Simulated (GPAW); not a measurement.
## Zr2NS2 MXene monolayer: dipole along the normal against field, fitted and tested on a withheld row

System: Zr2NS2 MXene monolayer, 2 S, 2 Zr and 1 N in the cell. Cell as run: a = 3.415, b = 3.415, c = 21.743 Å, angles 90.0, 90.0, 120.0°, 5 atoms. From the study “Zr2NS2 MXene monolayer in an electric field”.

Method: GPAW, PAW setups; layer in a repeated cell with vacuum, relaxation of atoms and in-plane cell; induced dipole against applied field (GPAW 26.7.0). Settings shared by all rows: cutoff 500 eV. The cell holds an odd number of electrons, so without spin polarisation it must come out metallic and without a moment, whatever its true state. The layer's cell and atoms come from the relaxation; spin-orbit coupling and temperature are left out.

The table, with one value held back:

```tsv
field (V/Å)	dipole along the normal (e·Å)
-0.2	-0.0837
-0.1	-0.0418
-0.05	?
0	-0.0004
0.05	0.0209
0.1	0.0418
0.2	0.0836
0.3	0.1255
```

Q: Choose a law, fit it, and give the withheld dipole along the normal (field = -0.05 V/Å).

**Law.** In a weak field the induced dipole is proportional to the field, so the points should lie on a straight line whose intercept is the permanent dipole. In symbols, p = c0 + c1 F, with dipole along the normal in e·Å.

**Fit.** Least squares on 7 rows: the means are 0.05 for F and 0.0208429 for the value; the sums about the means are Sxx = 0.175 and Sxy = 0.07322. So c1 = Sxy/Sxx = 0.4184 and c0 = 0.0208429 − c1 × 0.05 = -7.7143e-5.

```tsv
field (V/Å)	computed	fit	computed − fit
-0.2	-0.0837	-0.08376	0.00006
-0.1	-0.0418	-0.04192	0.00012
0	-0.0004	-0.00008	-0.00032
0.05	0.0209	0.02084	0.00006
0.1	0.0418	0.04176	0.00004
0.2	0.0836	0.08360	0.00000
0.3	0.1255	0.12544	0.00006
```

The slope, 0.418 e Å²/V, is the response of the cell; times 14.40 eV Å it is a polarisability volume α of 6.02 Å³. Over the cell's area of 10.1 Å², 4πα/A = 7.5 Å, which in a slab model is d (1 − 1/ε).

**Prediction.** At field = -0.05 V/Å the law predicts -0.02100 e·Å. The computed value is -0.0209 e·Å, 0.00010 above the prediction. The row lies between fitted rows, so this is an interpolation. The miss is smaller than the rms residual of the fit, 0.00014.

Measured cost of this study's runs, whether or not they are used above (GPAW, whole script, PBE, Zr2S2N, 5 atoms, k-mesh 12×12, cutoff 500 eV): 8 runs, 85 s to 5.3 min each, on 1 thread of Arm Neoverse V1, shared host.

[Logs are printed without paths, hosts, clocks, repeated set-up lines and the standing remarks that a program may print on its own settings, such as how far it seeks lower states.]

[Hosts, paths, dates, database ids (printed as entryN), source tags and the programs' standing remarks are cut or masked in the printed files.]
